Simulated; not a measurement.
# NaSe (Fm-3m): a soft mode frozen in, part 2 of 3

Aim: this structure of NaSe (Fm-3m) is to be tested for unstable modes, and one is followed downhill.

DFT PBEsol, scalar-relativistic, plane waves, PAW; PAW set soft_1.

So far, highest frequency on the path or at a solved wavevector (cm⁻¹): step 2 (response at finite wavevector) 183. Also lowest frequency on the path (cm⁻¹): step 2 -54.8.

### 4. The mode frozen in, largest atomic shift 0.6 Å

The atoms are moved along the unstable eigenvector, the largest shift by 0.6 Å, with the cell fixed.

input.yaml

```yaml
crystal:
  lattice:
    - [0.0, 2.9350371074, 2.9350371074]
    - [-5.8700742149, 0.0, 0.0]
    - [0.0, -5.8700742149, 5.8700742149]
  atoms:
    - { symbol: Na, position: [0.0, 0.9051808563, 1.0] }
    - { symbol: Na, position: [0.0, 0.0948191437, 0.5] }
    - { symbol: Na, position: [0.5, 0.5948191437, 0.25] }
    - { symbol: Na, position: [0.5, 0.4051808563, 0.75] }
    - { symbol: Se, position: [0.0, 0.3977866415, 0.0], spin: 0.74 }
    - { symbol: Se, position: [0.0, 0.6022133585, 0.5], spin: 0.74 }
    - { symbol: Se, position: [0.5, 0.1022133585, 0.25], spin: 0.74 }
    - { symbol: Se, position: [0.5, -0.1022133585, 0.75], spin: 0.74 }
kpoints:
  mp_grid: { grid: [8, 6, 4] }
hamiltonian:
  xc: pbesol
  pseudopotentials: { kind: paw, paw: { folder: soft_1 }, xc_functional: pbe }
scf:
  occupations: { method: gaussian, width: 0.15 }
output:
  forces: true
  stress: true
  eigenvalues: true
  populations: true
magnetization:
  spin_polarized: true
```

Run with:

```console
$ dft run input.yaml --threads 4 --pin off --max-ram 10240MiB --backend cpu --events-out ev --progress --plain --runs-dir out
```

Numbers of over 12 decimals in the logs are rounded to 6 here.

What it wrote:

```text
[...]
Crystal: 8 atoms, lattice volume = 202.270 Å³
Basis set: ecut = 420 eV, 3913 PW (Γ), exchange–correlation on 60×80×120 points (8 copies of the dense FFT grid, shifted against one another)
Bands: 62, of which v1, the nominal top of the filled ones, is band 50 counted from 1 (49 counted from 0)
Symmetry: 8 space group operations
[...]
--- Löwdin populations: 8 sites ---
  site symbol       q [e]    m [muB]
     0     Na      8.3842    -0.0014
     1     Na      8.3842    -0.0014
     2     Na      8.3842    -0.0014
     3     Na      8.3842    -0.0014
     4     Se     16.5688     0.5048
     5     Se     16.5688     0.5048
     6     Se     16.5688     0.5048
     7     Se     16.5688     0.5048
  spilling = 0.001882 (of n_electrons = 100.000000)
[key lines of the parts left out:]
SCF converged after 29 iterations
Magnetization: 2.0258 μB (51.0129 up, 48.9871 down)
Free energy (F): -27603.723935 eV
Fermi energy:    3.867402 eV
P = ⅓ Tr σ = -1.5420 GPa (-15.420 kbar)
```

Elapsed: 82 s, on 4 threads of Arm Neoverse V1, shared host; peak memory 1.2 GiB; 5.3 min of CPU time.

This step gave:

```yaml
magnetization: 2.026 μB
absolute_magnetization: 2.036 μB
site_moments: 0.009944, 0.009944, 0.009944, 0.009944, 0.3630, 0.3630, 0.3630, 0.3630 μB
pressure: -1.542 GPa
energy_from_the_undistorted_cell: -45.98 meV/atom
```

The energy, extrapolated to zero smearing, is -45.98 meV/atom against the undistorted cell.

The run ends at a pressure of -1.54 GPa, with forces up to 0.65 eV/Å.

### 5. Energy along the mode, all amplitudes (two of the runs are shown above)

An imaginary frequency means negative curvature, so the energy should fall and then rise again as anharmonic terms take over.

Numbers from this step:

```yaml
depth_at_the_lowest_point_sampled: 45.98 meV/atom
largest_atomic_shift_at_that_point: 0.6 Å
```

Table of energy from the parent by largest atomic shift:

```tsv
largest atomic shift (Å)	energy from the parent (meV/atom)
0.000	0
0.040	-0.432
0.080	-1.73
0.140	-5.21
0.220	-12.3
0.320	-23.5
0.450	-37.8
0.600	-46.0
```

Displacement at unit largest shift by atom:

```tsv
atom	x (Å)	y (Å)	z (Å)	size
Na1	0.93	0.00	0.00	0.93
Na2	-0.93	0.00	0.00	0.93
Na3	-0.93	0.00	0.00	0.93
Na4	0.93	0.00	0.00	0.93
Se5	1.00	0.00	0.00	1.00
Se6	-1.00	0.00	0.00	1.00
Se7	-1.00	0.00	0.00	1.00
Se8	1.00	0.00	0.00	1.00
```

The lowest of the steps tried is the last one, at 0.6 Å, 46.0 meV/atom below the parent; the bottom of the well need not coincide with a step.

### 6. Relaxation from the frozen mode

Starting from the lowest point found, all atoms and the cell are let go, so that strain and other modes of the same symmetry can join in.

Changes to input.yaml since step 4:

```diff
@@ -28 +28,6 @@
   spin_polarized: true
+relax:
+  adjacent_minimum: "off"
+  f_tol: 0.002
+  max_steps: 120
+  cell: { stress_tol: 0.03 }
```

What it wrote:

```text
[...]
Crystal: 8 atoms, lattice volume = 202.270 Å³
Basis set: ecut = 420 eV, 3913 PW (Γ), exchange–correlation on 60×80×120 points (8 copies of the dense FFT grid, shifted against one another)
Bands: 62, of which v1, the nominal top of the filled ones, is band 50 counted from 1 (49 counted from 0)
Symmetry: 8 space group operations
[...]
k-points: 60 of 192
[...]
Starting moments: Σ|m| = 2.96 μB on 4 of 8 sites
[...]
SCF iter   1: F=—  HF=-27607.589004 eV  |F-HF|=—  |Δ(HF+E_count)|=         —  Δρ=6.18e-2 (↑6.18e-2 ↓5.24e-2)  dr2=9.14e0  dr2_m=4.16e0  M=0.873 μB ∫|m|=0.895 μB  β_m=0.30  ethr=3.10e-3  ⟨swp⟩=7.0  Hψ=30932  notcnv=0
[...]
SCF iter  29: F=-27603.723935 eV  HF=-27603.723935 eV  |F-HF|=2.80e-10  |Δ(HF+E_count)|=   9.62e-8  Δρ=3.16e-7 (↑3.09e-7 ↓3.16e-7)  dr2=8.18e-10  dr2_m=1.20e-10  M=2.026 μB ∫|m|=2.067 μB  ethr=7.17e-12  ⟨swp⟩=5.8  Hψ=28372  notcnv=0
[...]
SCF 1 converged in 29 iterations: F = -27603.723935 eV  dr2 = 8.18e-10
[...]
relax step   1: F+E_penalty+E_count = -27603.72393495 eV  Δ(F+E_penalty+E_count) = +0.000e0 eV  max|allowed force component| = 4.500e-1 eV/Å  Δτ_max = 0.0000 Å  P = -1.542 GPa  Ω = 202.270 Å³  (29 SCF iters, dr2 threshold 1.00e-7 eV, accepted)
Crystal: 8 atoms, lattice volume = 193.760 Å³
Basis set: ecut = 420 eV, 3773 PW (Γ), exchange–correlation on 60×80×120 points (8 copies of the dense FFT grid, shifted against one another)
[...]
SCF iter  13: F=-27604.245098 eV  HF=-27604.245098 eV  |F-HF|=8.91e-10  |Δ(HF+E_count)|=   1.15e-8  Δρ=6.48e-7 (↑6.48e-7 ↓5.76e-7)  dr2=3.54e-9  dr2_m=9.04e-11  M=-0.000 μB ∫|m|=0.000 μB  ethr=3.45e-11  ⟨swp⟩=1.4  Hψ=18028  notcnv=0
WARN: the starting moments were not kept: the SCF closed with an absolute magnetisation of 3.9e-5 μB, where they sum to 2.96 μB in size (4 sites). That is at most 0.1 of that sum. Measured as dr2_m measures the in/out step, that magnetisation stands 8.7e-11 eV from none, at or under the dr2_threshold of 8.0e-7 eV: it is no larger than a step whose dr2_m would equal this threshold. The system may hold no moment; this  [...]
SCF 2 converged in 13 iterations: F = -27604.245098 eV  dr2 = 3.54e-9
[...]
relax step   2: F+E_penalty+E_count = -27604.24509779 eV  Δ(F+E_penalty+E_count) = -5.212e-1 eV  max|allowed force component| = 2.560e-1 eV/Å  Δτ_max = 0.1975 Å  P = -0.896 GPa  Ω = 193.760 Å³  energy of the carried Pulay correction = +2.912e-4 eV  (13 SCF iters, dr2 threshold 8.00e-7 eV, accepted)
Crystal: 8 atoms, lattice volume = 185.292 Å³
Basis set: ecut = 420 eV, 3621 PW (Γ), exchange–correlation on 60×80×120 points (8 copies of the dense FFT grid, shifted against one another)
[...]
SCF iter  10: F=-27604.523554 eV  HF=-27604.523554 eV  |F-HF|=1.47e-9  |Δ(HF+E_count)|=   3.27e-8  Δρ=1.50e-6 (↑1.50e-6 ↓1.33e-6)  dr2=1.68e-8  dr2_m=6.87e-10  M=0.000 μB ∫|m|=0.000 μB  ethr=1.17e-10  ⟨swp⟩=2.0  Hψ=23912  notcnv=0
the starting moments were not kept: the SCF closed with an absolute magnetisation of 1.9e-4 μB, where they sum to 2.96 μB in size (4 sites). That is at most 0.1 of that sum. Measured as dr2_m measures the in/out step, that magnetisation stands 1.9e-9 eV from none, at or under the dr2_threshold of 8.0e-7 eV: it is no larger than a step whose dr2_m would equal this threshold.
SCF 3 converged in 10 iterations: F = -27604.523554 eV  dr2 = 1.68e-8
relax step   3: F+E_penalty+E_count = -27604.52355433 eV  Δ(F+E_penalty+E_count) = -2.785e-1 eV  max|allowed force component| = 3.335e-1 eV/Å  Δτ_max = 0.1857 Å  P = +1.065 GPa  Ω = 185.292 Å³  energy of the carried Pulay correction = +5.937e-4 eV  (10 SCF iters, dr2 threshold 8.00e-7 eV, accepted)
[...]
relax step   4: F+E_penalty+E_count = -27604.72273949 eV  Δ(F+E_penalty+E_count) = -1.992e-1 eV  max|allowed force component| = 1.819e-1 eV/Å  Δτ_max = 0.0824 Å  P = +0.906 GPa  Ω = 184.556 Å³  energy of the carried Pulay correction = +6.206e-4 eV  (10 SCF iters, dr2 threshold 8.00e-7 eV, accepted)
[...]
relax step   5: F+E_penalty+E_count = -27604.87510823 eV  Δ(F+E_penalty+E_count) = -1.524e-1 eV  max|allowed force component| = 4.893e-2 eV/Å  Δτ_max = 0.0353 Å  P = +0.616 GPa  Ω = 183.678 Å³  energy of the carried Pulay correction = +6.529e-4 eV  (9 SCF iters, dr2 threshold 8.00e-7 eV, accepted)
[...]
relax step   6: F+E_penalty+E_count = -27604.89220593 eV  Δ(F+E_penalty+E_count) = -1.710e-2 eV  max|allowed force component| = 2.776e-2 eV/Å  Δτ_max = 0.0427 Å  P = +0.093 GPa  Ω = 186.399 Å³  energy of the carried Pulay correction = +5.534e-4 eV  (8 SCF iters, dr2 threshold 8.00e-7 eV, accepted)
[...]
relax step   7: F+E_penalty+E_count = -27604.89455604 eV  Δ(F+E_penalty+E_count) = -2.350e-3 eV  max|allowed force component| = 5.547e-3 eV/Å  Δτ_max = 0.0214 Å  P = -0.031 GPa  Ω = 186.939 Å³  energy of the carried Pulay correction = +5.338e-4 eV  (8 SCF iters, dr2 threshold 1.09e-7 eV, accepted)
[...]
relax step   8: F+E_penalty+E_count = -27604.89463760 eV  Δ(F+E_penalty+E_count) = -8.157e-5 eV  max|allowed force component| = 4.092e-3 eV/Å  Δτ_max = 0.0085 Å  P = +0.048 GPa  Ω = 186.403 Å³  energy of the carried Pulay correction = +5.532e-4 eV  (8 SCF iters, dr2 threshold 1.32e-8 eV, accepted)
[...]
relax step   9: F+E_penalty+E_count = -27604.89476214 eV  Δ(F+E_penalty+E_count) = -1.245e-4 eV  max|allowed force component| = 6.559e-4 eV/Å  Δτ_max = 0.0043 Å  P = +0.002 GPa  Ω = 186.693 Å³  energy of the carried Pulay correction = +5.427e-4 eV  (8 SCF iters, dr2 threshold 1.47e-8 eV, accepted)
Basis set: ecut = 420 eV, 3659 PW (Γ), exchange–correlation on 48×80×128 points (8 copies of the dense FFT grid, shifted against one another)
[...]
SCF iter  13: F=-27604.894400 eV  HF=-27604.894400 eV  |F-HF|=3.27e-11  |Δ(HF+E_count)|=   1.20e-9  Δρ=4.18e-8 (↑4.18e-8 ↓4.18e-8)  dr2=6.45e-12  dr2_m=2.97e-19  M=-0.000 μB ∫|m|=0.000 μB  ethr=1.00e-12  ⟨swp⟩=4.0  Hψ=29849  notcnv=0
[...]
SCF 10 converged in 13 iterations: F = -27604.894400 eV  dr2 = 6.45e-12
relax step  10: F+E_penalty+E_count = -27604.89439967 eV  Δ(F+E_penalty+E_count) = +3.625e-4 eV  max|allowed force component| = 6.209e-4 eV/Å  Δτ_max = 0.0000 Å  P = +0.004 GPa  Ω = 186.693 Å³  stress off target by 9.42e-3 GPa  SCF on the basis re-selected at this cell (its energy is not comparable with the rows above)  (13 SCF iters)
basis re-selected at this cell: Δ(F+E_penalty+E_count) = +3.625e-4 eV, ΔP = +0.003 GPa vs the last step (what re-selecting the basis moved, of the pressure what is left beyond the Pulay correction that the steps carried, after the strain that the cell walked since its last selection, with what the two solves' SCF thresholds leave and, on support functions, any second-order correction that the steps lacked; it is no measure of the basis error at this ecutwfc). The dense FFT grid was sized anew with the basis: this SCF ran on 24×40×64 points, the steps before it on 30×40×60, so part of this shift can come from that change (see relax.cell in the input reference). [rest of the remark cut]
SCF converged after 13 iterations
Magnetization: -0.0000 μB (50.0000 up, 50.0000 down)
Absolute magnetization: 0.0000 μB (∫|ρ↑−ρ↓|, with the PAW one-centre terms)
[...]
Per-site moments (μB) at R_I (Å): [(-2.067363648250445e-12, 1.224421), (-2.0676364264850423e-12, 1.224421), (-2.0671501454430174e-12, 1.224421), (-2.0674802292117905e-12, 1.224421), (-6.420470926299973e-11, 1.176200), (-6.420460455214229e-11, 1.176200), (-6.420457802497848e-11, 1.176200), (-6.420409635307987e-11, 1.176200)]
Free energy (F): -27604.894400 eV
[...]
Internal energy: -27604.840488 eV  (E = F + TS)
E sigma→0 (E₀):  -27604.867444 eV
Entropy (-TS):   -0.053911 eV (-6.739 meV/atom)
Fermi energy:    5.619727 eV
[...]
--- Forces (eV/Å), atoms counted from 1 ---
  atom   1  Na     0.00060823    -0.00031010     0.00031010
  atom   2  Na    -0.00060823    -0.00031010     0.00031010
  atom   3  Na    -0.00060823     0.00031010    -0.00031010
  atom   4  Na     0.00060823     0.00031010    -0.00031010
  atom   5  Se    -0.00062085     0.00019449    -0.00019449
  atom   6  Se     0.00062085     0.00019449    -0.00019449
  atom   7  Se     0.00062085    -0.00019449     0.00019449
  atom   8  Se    -0.00062085    -0.00019449     0.00019449
  max |Σ_I F_I| component: 4.23e-18 eV/Å
--- Stress (GPa, compression-positive) ---
        0.005345       0.000000       0.000000
        0.000000       0.003890      -0.005531
        0.000000      -0.005531       0.003890
  P = ⅓ Tr σ = 0.0044 GPa (0.044 kbar)
--- Band table (eV; the first three rows and the last of 120) ---
  k-point 0 ↑: bands = [... 46 lower, 4.3363, 4.4347, 5.5154, 5.6414, 6.5279, 6.6597, 7.6272, 9.4817, ... 8 higher]
  k-point 1 ↑: bands = [... 46 lower, 4.3499, 4.4195, 5.4090, 5.4313, 6.5483, 6.6414, 8.0437, 9.6267, ... 8 higher]
  k-point 2 ↑: bands = [... 46 lower, 4.3839, 4.3839, 5.2756, 5.2756, 6.5959, 6.5959, 8.8617, 8.8617, ... 8 higher]
  k-point 59 ↓: bands = [... 46 lower, 3.5588, 3.5588, 5.0859, 5.0859, 5.0859, 5.0859, 10.3176, 10.3176, ... 8 higher]
--- Relaxed structure (9 steps of the walk, 9 accepted, 1 SCFs on fresh bases) ---
  F+E_penalty+E_count = -27604.89439967 eV   max|allowed force component| = 6.209e-4 eV/Å   (the final SCF, on the basis selected at the relaxed cell)
  cell:  # Å, volume = 186.6928 Å³
    - [0, 2.486307, 2.486307]
    - [-5.890548, 0, 0]
    - [0, -6.373633, 6.373633]
  atoms:
    - { symbol: Na, position: [0.0, 0.899735, 0.969404] }
    - { symbol: Na, position: [0.0, 0.100265, 0.469404] }
    - { symbol: Na, position: [0.5, 0.600265, 0.280596] }
    - { symbol: Na, position: [0.500000, 0.399735, 0.780596] }
    - { symbol: Se, position: [0.0, 0.401305, 0.049304] }
    - { symbol: Se, position: [0.0, 0.598695, 0.549304] }
    - { symbol: Se, position: [0.500000, 0.098695, 0.200696] }
    - { symbol: Se, position: [0.500000, -0.098695, 0.700696] }
--- Löwdin populations: 8 sites ---
  site symbol       q [e]    m [muB]
     0     Na      8.3905    -0.0000
     1     Na      8.3905    -0.0000
     2     Na      8.3905    -0.0000
     3     Na      8.3905    -0.0000
     4     Se     16.5446    -0.0000
     5     Se     16.5446    -0.0000
     6     Se     16.5446    -0.0000
     7     Se     16.5446    -0.0000
  spilling = 0.002597 (of n_electrons = 100.000000)
```

Wall time 6.3 min (4 threads); peak memory 1.3 GiB.

Relaxation path:

```tsv
step	energy less that of the first step (eV)	largest force component (eV/Å)	pressure (GPa)	volume (Å³)
1	0.0000	0.4500	-1.54	202.27
2	-0.5212	0.2560	-0.90	193.76
3	-0.7996	0.3335	1.06	185.29
4	-0.9988	0.1819	0.91	184.56
5	-1.1512	0.0489	0.62	183.68
6	-1.1683	0.0278	0.09	186.40
7	-1.1706	0.0055	-0.03	186.94
8	-1.1707	0.0041	0.05	186.40
9	-1.1708	0.0007	0.00	186.69
10*	-1.1705	0.0006	0.00	186.69
```

Relaxation steps marked * repeat the geometry before them on a plane-wave basis chosen anew for their cell, so energy and pressure can jump there.

The run keeps the 8 symmetry operations that it works with, so distortions that break them were not tested.

```tsv
cell as run	before	after	change
a (Å)	4.151	3.516	-15.3 %
b (Å)	5.870	5.891	+0.3 %
c (Å)	8.302	9.014	+8.6 %
volume (Å³/atom)	25.28	23.34	-7.7 %
```

The atoms that moved most (Å, as changes of fractional coordinates times the final cell):

```tsv
atom	dx	dy	dz	length
Se5	-0.021	-0.314	0.314	0.445
Se7	0.021	0.314	-0.314	0.445
Se6	0.021	-0.314	0.314	0.445
Se8	-0.021	0.314	-0.314	0.445
Na1	0.032	0.195	-0.195	0.278
Na2	-0.032	0.195	-0.195	0.278
Na3	-0.032	-0.195	0.195	0.278
Na4	0.032	-0.195	0.195	0.278
```

The relaxed structure:

```cif
data_structure
_symmetry_space_group_name_H-M 'P 1'
_symmetry_Int_Tables_number 1
_cell_length_a 3.5162
_cell_length_b 5.8905
_cell_length_c 9.0137
_cell_angle_alpha 90.000
_cell_angle_beta 90.000
_cell_angle_gamma 90.000
_cell_volume 186.69
loop_
_atom_site_label
_atom_site_type_symbol
_atom_site_fract_x
_atom_site_fract_y
_atom_site_fract_z
_atom_site_occupancy
Na1 Na 0.00000 0.89973 0.96940 1
Na2 Na 0.00000 0.10027 0.46940 1
Na3 Na 0.50000 0.60027 0.28060 1
Na4 Na 0.50000 0.39973 0.78060 1
Se5 Se 0.00000 0.40131 0.04930 1
Se6 Se 0.00000 0.59869 0.54930 1
Se7 Se 0.50000 0.09869 0.20070 1
Se8 Se 0.50000 0.90131 0.70070 1
```

Numbers from this step:

| Property | Result |
| --- | --- |
| pressure | 0.004375 GPa |
| volume per atom | 23.34 Å³ |

The distorted start has space group Pnma; the relaxation ends in Pnma.

### 7. The new phase in its own primitive cell

The relaxed structure is symmetrised, reduced to its primitive cell and relaxed tightly, as its phonons need.

input.yaml

```yaml
crystal:
  lattice:
    - [9.0136785713, 0.0, 0.0]
    - [0.0, 3.5161689808, 0.0]
    - [0.0, 0.0, 5.890548358]
  atoms:
    - { symbol: Na, position: [0.8444044758, 0.75, 0.6497346795] }
    - { symbol: Na, position: [0.3444044758, 0.75, 0.8502653205] }
    - { symbol: Na, position: [0.1555955242, 0.25, 0.3502653205] }
    - { symbol: Na, position: [0.6555955242, 0.25, 0.1497346795] }
    - { symbol: Se, position: [0.9243037429, 0.75, 0.1513050612] }
    - { symbol: Se, position: [0.4243037429, 0.75, 0.3486949388] }
    - { symbol: Se, position: [0.0756962571, 0.25, 0.8486949388] }
    - { symbol: Se, position: [0.5756962571, 0.25, 0.6513050612] }
kpoints:
  mp_grid: { grid: [4, 10, 6] }
hamiltonian:
  xc: pbesol
  pseudopotentials: { kind: paw, paw: { folder: soft_1 }, xc_functional: pbe }
scf:
  occupations: { method: gaussian, width: 0.15 }
output:
  forces: true
  stress: true
  eigenvalues: true
relax:
  adjacent_minimum: "off"
  f_tol: 0.001
  max_steps: 60
  cell: { stress_tol: 0.01 }
```

What it wrote:

```text
[...]
Crystal: 8 atoms, lattice volume = 186.693 Å³
Basis set: ecut = 420 eV, 3659 PW (Γ), exchange–correlation on 128×48×80 points (8 copies of the dense FFT grid, shifted against one another)
Bands: 60, of which v1, the nominal top of the filled ones, is band 50 counted from 1 (49 counted from 0)
Symmetry: 8 space group operations
[...]
k-points: 72 of 240
[...]
- [0.0, 0.0, 5.900528]
  atoms:
    - { symbol: Na, position: [0.844038, 0.75, 0.649570] }
    - { symbol: Na, position: [0.344038, 0.75, 0.850430] }
    - { symbol: Na, position: [0.155962, 0.25, 0.350430] }
    - { symbol: Na, position: [0.655962, 0.25, 0.149570] }
    - { symbol: Se, position: [0.924962, 0.75, 0.152230] }
    - { symbol: Se, position: [0.424962, 0.75, 0.347770] }
    - { symbol: Se, position: [0.075038, 0.25, 0.847770] }
    - { symbol: Se, position: [0.575038, 0.25, 0.652230] }
[key lines of the parts left out:]
SCF converged after 6 iterations
Free energy (F): -27604.916429 eV
Fermi energy:    5.557290 eV
P = ⅓ Tr σ = -0.0004 GPa (-0.004 kbar)
```

The job ended after 71 s (4 threads; peak memory 0.92 GiB).

Relaxation path:

```tsv
step	energy less that of the first step (eV)	largest force component (eV/Å)	pressure (GPa)	volume (Å³)
1	0.0000	0.0140	-0.08	186.69
2	-0.0006	0.0042	-0.03	186.33
3	-0.0008	0.0015	0.01	186.11
4	-0.0009	0.0019	-0.01	186.24
5	-0.0009	0.0006	0.00	186.22
6*	-0.0009	0.0006	0.00	186.22
```

Relaxation steps marked * repeat the geometry before them on a plane-wave basis chosen anew for their cell, so energy and pressure can jump there.

Forces are held to the 8 operations that the run works with; a distortion that breaks them can't arise in this run.

```tsv
conventional cell, symmetrised	before	after	change
a (Å)	9.014	8.961	-0.6 %
b (Å)	3.516	3.522	+0.2 %
c (Å)	5.891	5.901	+0.2 %
volume (Å³/atom)	23.34	23.28	-0.3 %
```

This step gave:

```yaml
pressure: -4.21e-4 GPa
volume_per_atom: 23.28 Å³
```

The largest force component left is 0.57 meV/Å and the pressure is 0.000 GPa, within the tolerances set. The cell now holds 23.28 Å³/atom.

[end of part 2 of 3]

[Logs are printed without paths, hosts, clocks, repeated set-up lines and the standing remarks that a program may print on its own settings, such as how far it seeks lower states.]

[Hosts, paths, dates, database ids (printed as entryN), source tags and the programs' standing remarks are cut or masked in the printed files.]
